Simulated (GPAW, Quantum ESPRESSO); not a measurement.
# Cl K-edge XANES of LiCl (Fm-3m), part 4 of 5

Do two independent programs agree on the Cl K edge of LiCl (Fm-3m)? The same cell and functional are run with XSpectra and with GPAW.

Quantum ESPRESSO 7.5 and GPAW 26.7.0; core-hole supercells, plane-wave PAW PBE.

So far. Step 12 (Ground state of the crystal (GPAW)): The mesh shows a gap of 6.32 eV, so the hole is first treated in a charged cell, without the excited electron. Step 13 (Spectrum without a core hole, Cl atom 1 (GPAW)): Main maxima below 24 eV (height): 4.7 eV (3.34), 8.0 eV (1.02), 16.0 eV (0.97) and 22.9 eV (0.99). 

The database entry behind the starting cell differs from later determinations by our own check (0.1 to 0.3 % short, probably kX units), so it need not match the best structure at ambient conditions.

## (15) Spectrum with FCH, Cl atom 1 (GPAW)

Level of this step: X-ray absorption from dipole matrix elements to empty bands, plane-wave PAW PBE (GPAW).

The holes are 6.3 Å apart. The excited electron is left out and a uniform background balances the charge. After the field has converged, empty bands are computed with the density fixed and the dipole matrix elements are summed.

File xas.py:

```python
import numpy as np
from ase import Atoms
from ase.parallel import parprint, paropen
from gpaw import GPAW, PW, FermiDirac, Mixer, MixerDif, setup_paths
from gpaw.test import gen
setup_paths.insert(0, '.')
gen('Cl', name='fch1s', xcname='PBE', corehole=(1, 0, 1), write_xml=True)
from gpaw.mpi import world
world.barrier()

atoms = Atoms('Cl6Li6',
    cell=[[2.56477, 5.12954, 2.56477],
     [5.12954, -2.56477, -2.56477],
     [-2.56477, 5.12954, -2.56477]],
    scaled_positions=[[0.75, 0, 0.75],
     [0.25, 0.33333333, 0.91666667],
     [0.75, 0.66666667, 0.08333333],
     [0.75, 0.33333333, 0.41666667],
     [0.25, 0.66666667, 0.58333333],
     [0.25, 0, 0.25],
     [0, 0, 0],
     [0.5, 0.33333333, 0.16666667],
     [0, 0.66666667, 0.33333333],
     [0, 0.33333333, 0.66666667],
     [0.5, 0.66666667, 0.83333333],
     [0.5, 0, 0.5]],
    pbc=True)
atoms.calc = calc = GPAW(legacy_gpaw=True, mode=PW(500, force_complex_dtype=True), xc='PBE', setups={0: 'fch1s'},
    kpts={'size': (3, 3, 3), 'gamma': True}, occupations=FermiDirac(0.02),
    charge=0, mixer=Mixer(0.1, 5, 50), maxiter=150,
    convergence={'density': 0.0001, 'eigenstates': 1e-6}, txt='scf.txt')
energy = atoms.get_potential_energy() + calc.get_reference_energy()
ef = calc.get_fermi_level()
out = dict(energy=energy, fermi=ef, forces=atoms.get_forces().tolist())
parprint(f'all-electron energy {energy:.4f} eV, Fermi level {ef:.4f} eV')
ev = np.array([[calc.get_eigenvalues(k, s) for k in range(len(calc.get_ibz_k_points()))] for s in range(calc.get_number_of_spins())])
out['homo'], out['lumo'], out['counts'] = ev[ev < ef].max(), ev[ev > ef].min(), sorted(set((ev < ef).sum((0, 2)).tolist()))
out['filled'] = (ev[:, 0] < ef).sum(1).tolist()

from ase.units import Ha
from gpaw.xas import dipole_matrix_elements
nb = int(calc.get_number_of_electrons() / 2) + 123
top, nb = nb, nb + 8 + nb // 12
nscf = calc.fixed_density(kpts={'size': (4, 4, 4), 'gamma': True}, nbands=nb,
    convergence={'bands': top, 'eigenstates': 5e-3}, maxiter=60, txt='nscf.txt')
cell = atoms.cell.array
ops = [cell.T @ U.T @ np.linalg.inv(cell.T) for U in nscf.wfs.kd.symmetry.op_scc]
filled = [24]  # bands filled in the ground state, by spin
E = np.arange(-6, 34, 0.1)
fwhm = np.interp(E, [4, 25], [0.9, 3.5])
Y, X, zero, highest = 0, 0, 1e9, 1e9
for spin in range(nscf.get_number_of_spins()):
    wfs = nscf.wfs
    mine = wfs.bd.get_slice()  # this rank's bands
    A = dipole_matrix_elements(wfs.setups[0])
    eps = np.zeros((wfs.kd.nibzkpts, nb))
    d = np.zeros((3, A.shape[1], wfs.kd.nibzkpts, nb), complex)
    for kpt in wfs.kpt_u:
        if kpt.s == spin and 0 in kpt.P_ani:
            eps[kpt.k, mine] = kpt.eps_n * Ha
            d[:, :, kpt.k, mine] = (kpt.weight * wfs.nspins / 2) ** 0.5 * np.inner(A, kpt.P_ani[0])
    world.sum(eps)
    world.sum(d)
    T = np.einsum('amkn,bmkn->abkn', d, d.conj()).real
    T = sum(np.einsum('ai,ijkn,bj->abkn', R, T, R) for R in ops) / len(ops)
    empty = np.ones_like(eps, bool) & (np.arange(nb) >= filled[spin])
    zero, highest = min(zero, eps[empty].min()), min(highest, eps[:, top - 1].min())
    lines = [(eps, T, empty)] if spin == 0 else lines + [(eps, T, empty)]
for eps, T, empty in lines:
    f = np.einsum('aakn->akn', T).reshape(3, -1)
    x = eps.ravel() - zero
    w = np.interp(x, E, fwhm) / 2.35482
    g = np.exp(-0.5 * ((E[:, None] - x) / w) ** 2) / (w * (2 * np.pi) ** 0.5)
    Y = Y + (f * empty.ravel()) @ g.T
    X = X + (f * ~empty.ravel()) @ g.T
out.update(E=E.round(2).tolist(), xas=Y.tolist(), xes=X.tolist(), zero=zero, valid=highest - zero, nk=len(eps), nb=nb)
for i in range(0, len(E), 10):
    parprint(f'{E[i]:7.2f}', *(f'{v:10.3e}' for v in Y[:, i]))
import json
with paropen('out.json', 'w') as f:
    json.dump(out, f)
```

Run with:

```
OMP_NUM_THREADS=1 mpirun -n 4 gpaw python xas.py
```

Numbers of over 12 decimals in the logs are rounded to 6 here.

The program printed:

```text
Input parameters:
  convergence: {density: 0.0001,
                eigenstates: 1e-06}
  kpts: {gamma: True,
         size: (3, 3, 3)}
  maxiter: 150
  mixer: {backend: pulay,
          beta: 0.1,
          method: separate,
          nmaxold: 5,
          weight: 50}
  mode: {ecut: 500.0,
         force_complex_dtype: True,
         name: pw}
  occupations: {fixmagmom: False,
                name: fermi-dirac,
                width: 0.02}
  setups: {0: fch1s}
  xc: PBE

Initialize ...

[... PAW data sets ...]

Reference energy: -73700.590962  # eV

Spin-paired calculation

[... convergence settings ...]
Symmetries present (total): 2
  [... symmetry matrices ...]

27 k-points: 3 x 3 x 3 Monkhorst-Pack grid
10 k-points in the irreducible part of the Brillouin zone
       k-points in crystal coordinates                weights
   0:     0.00000000    0.00000000    0.00000000          1/27
   1:     0.00000000    0.33333333   -0.33333333          4/27
   2:     0.00000000    0.33333333    0.00000000          2/27
   3:     0.00000000    0.33333333    0.33333333          2/27
   4:     0.33333333   -0.33333333   -0.33333333          2/27
   5:     0.33333333    0.00000000    0.00000000          2/27
   6:     0.33333333    0.00000000    0.33333333          4/27
   7:     0.33333333    0.33333333   -0.33333333          4/27
   8:     0.33333333    0.33333333    0.00000000          4/27
   9:     0.33333333    0.33333333    0.33333333          2/27

Wave functions: Plane wave expansion
  Cutoff energy: 500.000 eV
  Number of coefficients (min, max): 5133, 5161
  Pulay-stress correction: 0.000000 eV/Ang^3 (de/decut=0.000000)
  Using FFTW library
  Wavefunction extrapolation:
    Improved wavefunction reuse through dual PAW basis

Occupation numbers: Fermi-Dirac:
  width: 0.0200  # eV

Eigensolver
   Davidson(niter=2)

Densities:
  Coarse grid: 35*35*35 grid
  Fine grid: 70*70*70 grid
  Total Charge: 1.000000

Density mixing:
  Method: separate
  Backend: pulay
  Linear mixing parameter: 0.1
  old densities: 5
  Width of damping distribution: 1.1
  Damping of long wavelength oscillations: 50

[... Hamiltonian set-up ...]
Number of atoms: 12
Number of atomic orbitals: 48
Number of bands in calculation: 33
Number of valence electrons: 48
Bands to converge: occupied

... initialized

Initializing position-dependent things.

Density initialized from atomic densities
Creating initial wave functions:
  33 bands from LCAO basis set

            Cl
          Li    Cl

         Cl    Li    Cl
       Li Cl    Li

         Li    Cl
             Li

Atomic positions and initial magnetic moments

Positions:
   0 Cl     0.000000    7.694310    0.000000    ( 0.0000,  0.0000,  0.0000)
   1 Cl    -0.000000    5.129540   -2.564770    ( 0.0000,  0.0000,  0.0000)
   2 Cl     5.129540    2.564770   -0.000000    ( 0.0000,  0.0000,  0.0000)
   3 Cl     2.564770    5.129540    0.000000    ( 0.0000,  0.0000,  0.0000)
   4 Cl     2.564770    2.564770   -2.564770    ( 0.0000,  0.0000,  0.0000)
   5 Cl     0.000000    2.564770    0.000000    ( 0.0000,  0.0000,  0.0000)
   6 Li     0.000000    0.000000    0.000000    ( 0.0000,  0.0000,  0.0000)
   7 Li     2.564770    2.564770    0.000000    ( 0.0000,  0.0000,  0.0000)
   8 Li     2.564770   -0.000000   -2.564770    ( 0.0000,  0.0000,  0.0000)
   9 Li    -0.000000    2.564770   -2.564770    ( 0.0000,  0.0000,  0.0000)
  10 Li     2.564770    5.129540   -2.564770    ( 0.0000,  0.0000,  0.0000)
  11 Li     0.000000    5.129540    0.000000    ( 0.0000,  0.0000,  0.0000)

Unit cell:
           periodic     x           y           z      points  spacing
  1. axis:    yes    2.564770    5.129540    2.564770    35     0.1692
  2. axis:    yes    5.129540   -2.564770   -2.564770    35     0.1554
  3. axis:    yes   -2.564770    5.129540   -2.564770    35     0.1486

  Lengths:   6.282378   6.282378   6.282378
  Angles:  120.000000  70.528779  99.594068

Effective grid spacing dv^(1/3) = 0.1678

iter:   1   -58.656144
iter:   2   -58.577328   -2.07  -1.28
iter:   3   -58.432142   -2.06  -1.33
iter:   4   -58.430578   -3.73  -1.64
iter:   5   -58.467579   -2.88  -1.67
iter:   6   -58.463451   -4.13  -2.33
iter:   7   -58.464055c  -5.00  -2.59
iter:   8   -58.462702c  -4.00  -2.56
iter:   9   -58.462658c  -5.84  -3.11
iter:  10   -58.462693c  -5.20  -3.23
iter:  11   -58.462670c  -6.22c -3.58
iter:  12   -58.462671c  -6.62c -3.89
iter:  13   -58.462673c  -7.53c -3.96
iter:  14   -58.462673c  -8.49c -4.16c

Converged after 14 iterations.

Dipole moment: (0.096349, 1.402420, 0.096349) |e|*Ang

Energy contributions relative to reference atoms: (reference = -73700.590962)

Kinetic:        +37.975172
Potential:      -55.410694
External:        +0.000000
XC:             -41.123639
Entropy (-ST):   -0.000000
Local:           +0.096487
SIC:             +0.000000
--------------------------
Free energy:    -58.462673
Extrapolated:   -58.462673

Showing only first 2 kpts
 Kpt  Band  Eigenvalues  Occupancy
  0    22      1.17044    2.00000
  0    23      1.18056    2.00000
  0    24      6.57816    0.00000
  0    25      7.74446    0.00000

  1    22      0.83710    2.00000
  1    23      1.00612    2.00000
  1    24      7.54381    0.00000
[...]
Fermi level: 3.67533

Gap: 5.398 eV
Transition (v -> c):
  (s=0, k=0, n=23, [0.00, 0.00, 0.00]) -> (s=0, k=0, n=24, [0.00, 0.00, 0.00])
No difference between direct/indirect transitions

Forces in eV/Ang:
  0 Cl    0.00000    0.00000    0.00000
  1 Cl   -0.17926   -0.00000    0.17926
  2 Cl   -0.00806   -0.00000    0.00806
  3 Cl    0.00806   -0.00000   -0.00806
  4 Cl    0.17926   -0.00000   -0.17926
  5 Cl   -0.00000    0.00000   -0.00000
  6 Li    0.07489    0.85204    0.07489
  7 Li   -0.08251   -0.08324   -0.86063
  8 Li    0.08251    0.08324    0.86063
  9 Li    0.86063    0.08324    0.08251
 10 Li   -0.86063   -0.08324   -0.08251
 11 Li   -0.07489   -0.85204   -0.07489
Scalar-relativistic atomic PBE calculation for Cl (Chlorine, Z=17)
Core hole in 1s state (1s occupation: 1.0)
450 radial gridpoints.
|------------------------------------------------|
|------------------------------------------------|
[... the atom generator's iteration count ...]

Energy contributions:
-------------------------
Kinetic:     +357.990990
XC:           -23.234180
Potential:   -691.560283
-------------------------
Total:       -356.803474

state      eigenvalue         ekin         rmax
-----------------------------------------------
1s^1.0 :  -108.096701   142.613833        0.059
2s^2.0 :   -11.017082    23.974386        0.348
2p^6.0 :    -8.975534    23.672538        0.282
3s^2.0 :    -1.307025     4.191830        1.187
3p^5.0 :    -0.817795     3.401900        1.261
-----------------------------------------------
(units: Bohr and Hartree)

Generating PAW setup
Kinetic energy of the core from tauc = 333.606275
Cutoffs:
rc(s)=1.500
rc(p)=1.500
rc(d)=1.500
rc(vbar)=1.350
rc(comp)=1.500
rc(nct)=1.500

Kinetic energy of the core states: 332.597831
Charge: 1.0
Core electrons: 9.0
Valence electrons: 7.0
Pseudo-core charge: 0.088874
Shape function alpha=4.444
Pseudo-electron charge 7.510914
state    eigenvalue         norm
--------------------------------
3s(2) :    -1.307025     1.200410
*s    :    -0.307025
3p(5) :    -0.817795     1.004244
*p    :     0.182205
*d    :     0.000000
--------------------------------

Diagonalizing with gridspacing h=0.050

state   all-electron     PAW
-------------------------------
3s:      -1.307025    -1.307931
3p:      -0.817795    -0.818895
*d:                   -0.148805
*f:                   -0.015230
-------------------------------
all-electron energy -73759.0536 eV, Fermi level 3.6753 eV
[...]
31.00  2.195e-06  2.214e-06  2.195e-06
  32.00  2.168e-06  2.189e-06  2.168e-06
  33.00  2.142e-06  2.152e-06  2.142e-06
```

Hardware: 4 MPI ranks of Intel Xeon 6975P-C (Granite Rapids), shared host.

The Cl K spectrum, Cl atom 1, full core hole (charged cell) (energy from the lowest empty level; intensity scaled to a mean of 1 over the first 20 eV):

| E (eV) | intensity |
| --- | --- |
| -2.00 | 0.00 |
| -1.25 | 0.00 |
| -0.50 | 0.00 |
| 0.25 | 0.04 |
| 1.00 | 0.23 |
| 1.75 | 0.91 |
| 2.50 | 1.48 |
| 3.25 | 2.49 |
| 4.00 | 3.44 |
| 4.75 | 2.58 |
| 5.50 | 1.54 |
| 6.25 | 0.79 |
| 7.00 | 0.49 |
| 7.75 | 0.57 |
| 8.50 | 0.60 |
| 9.25 | 0.44 |
| 10.00 | 0.38 |
| 10.75 | 0.37 |
| 11.50 | 0.42 |
| 12.25 | 0.57 |
| 13.00 | 0.72 |
| 13.75 | 0.83 |
| 14.50 | 0.98 |
| 15.25 | 1.13 |
| 16.00 | 1.18 |
| 16.75 | 1.10 |
| 17.50 | 0.96 |
| 18.25 | 0.85 |
| 19.00 | 0.81 |
| 19.75 | 0.83 |
| 20.50 | 0.89 |
| 21.25 | 0.98 |
| 22.00 | 1.07 |
| 22.75 | 1.13 |
| 23.50 | 1.12 |
| 24.25 | 1.05 |
| 25.00 | 0.97 |
| 25.75 | 0.95 |
| 26.50 | 0.99 |
| 27.25 | 1.06 |
| 28.00 | 1.14 |
| 28.75 | 1.21 |

Main maxima below 24 eV (height): 3.9 eV (3.48), 8.2 eV (0.63), 15.9 eV (1.18) and 23.0 eV (1.13). 

The hole costs E(hole) − E(ground) = 2831.41 eV, and the lowest empty level of the hole cell on the spectrum's mesh lies at 6.58 eV, which puts the zero at 2837.98 eV. With the free-atom term of -17.92 eV for this edge, the photon energy is 2820.06 eV.

## (16) Excitation energy, Cl atom 1 (GPAW)

With the excited electron kept in the cell the system stays neutral, and the energy difference is an excitation energy by itself. In a small cell that electron takes up a good share of the lowest empty band, or all of one, which shifts the value from the true onset.

Changed against the first core-hole run: core hole to XCH, with the smearing that suits a partly filled band.

File scf.py:

```python
import numpy as np
from ase import Atoms
from ase.parallel import parprint, paropen
from gpaw import GPAW, PW, FermiDirac, Mixer, MixerDif, setup_paths
from gpaw.test import gen
setup_paths.insert(0, '.')
gen('Cl', name='fch1s', xcname='PBE', corehole=(1, 0, 1), write_xml=True)
from gpaw.mpi import world
world.barrier()

atoms = Atoms('Cl6Li6',
    cell=[[2.56477, 5.12954, 2.56477],
     [5.12954, -2.56477, -2.56477],
     [-2.56477, 5.12954, -2.56477]],
    scaled_positions=[[0.75, 0, 0.75],
     [0.25, 0.33333333, 0.91666667],
     [0.75, 0.66666667, 0.08333333],
     [0.75, 0.33333333, 0.41666667],
     [0.25, 0.66666667, 0.58333333],
     [0.25, 0, 0.25],
     [0, 0, 0],
     [0.5, 0.33333333, 0.16666667],
     [0, 0.66666667, 0.33333333],
     [0, 0.33333333, 0.66666667],
     [0.5, 0.66666667, 0.83333333],
     [0.5, 0, 0.5]],
    pbc=True)
atoms.calc = calc = GPAW(legacy_gpaw=True, mode=PW(500, force_complex_dtype=True), xc='PBE', setups={0: 'fch1s'},
    kpts={'size': (3, 3, 3), 'gamma': True}, occupations=FermiDirac(0.04),
    charge=-1, mixer=Mixer(0.1, 5, 50), maxiter=150,
    convergence={'density': 0.0001, 'eigenstates': 1e-6}, txt='scf.txt')
energy = atoms.get_potential_energy() + calc.get_reference_energy()
ef = calc.get_fermi_level()
out = dict(energy=energy, fermi=ef, forces=atoms.get_forces().tolist())
parprint(f'all-electron energy {energy:.4f} eV, Fermi level {ef:.4f} eV')
ev = np.array([[calc.get_eigenvalues(k, s) for k in range(len(calc.get_ibz_k_points()))] for s in range(calc.get_number_of_spins())])
out['homo'], out['lumo'], out['counts'] = ev[ev < ef].max(), ev[ev > ef].min(), sorted(set((ev < ef).sum((0, 2)).tolist()))
out['filled'] = (ev[:, 0] < ef).sum(1).tolist()
import json
with paropen('out.json', 'w') as f:
    json.dump(out, f)
```

Run with:

```
OMP_NUM_THREADS=1 mpirun -n 4 gpaw python scf.py
```

The program printed:

```text
Input parameters:
  charge: -1
  convergence: {density: 0.0001,
                eigenstates: 1e-06}
  kpts: {gamma: True,
         size: (3, 3, 3)}
  maxiter: 150
  mixer: {backend: pulay,
          beta: 0.1,
          method: separate,
          nmaxold: 5,
          weight: 50}
  mode: {ecut: 500.0,
         force_complex_dtype: True,
         name: pw}
  occupations: {fixmagmom: False,
[...]
--------------------------------
3s(2) :    -1.307025     1.200410
*s    :    -0.307025
3p(5) :    -0.817795     1.004244
*p    :     0.182205
*d    :     0.000000
--------------------------------

Diagonalizing with gridspacing h=0.050

state   all-electron     PAW
-------------------------------
3s:      -1.307025    -1.307931
3p:      -0.817795    -0.818895
*d:                   -0.148805
*f:                   -0.015230
-------------------------------
all-electron energy -73751.7764 eV, Fermi level 7.4417 eV
[key lines of the parts left out:]
Converged after 16 iterations.
Dipole moment: (-0.015906, 0.850705, -0.015906) |e|*Ang
Free energy:    -51.196325
Fermi level: 7.44173
```

The total-energy difference is 2838.68 eV. With the free-atom term of -17.92 eV for this edge, the photon energy is 2820.76 eV.

(Continued in part 5 of 5.)

[Banner, clock and machine lines of the logs are left out without a mark of their own.]

[Logs are printed without paths, hosts, clocks, repeated set-up lines and the standing remarks that a program may print on its own settings, such as how far it seeks lower states.]

[Hosts, paths, dates, database ids (printed as entryN), source tags and the programs' standing remarks are cut or masked in the printed files.]

[Lists of maxima count a maximum above −3 eV only where it reaches 4 % of the highest in the window and stands out from its surroundings by 2 % of it (1.5 % where it reaches 55 %); shoulders and weaker maxima are passed over, and of the rest the first, up to two pre-edge ones and the few strongest are named.]
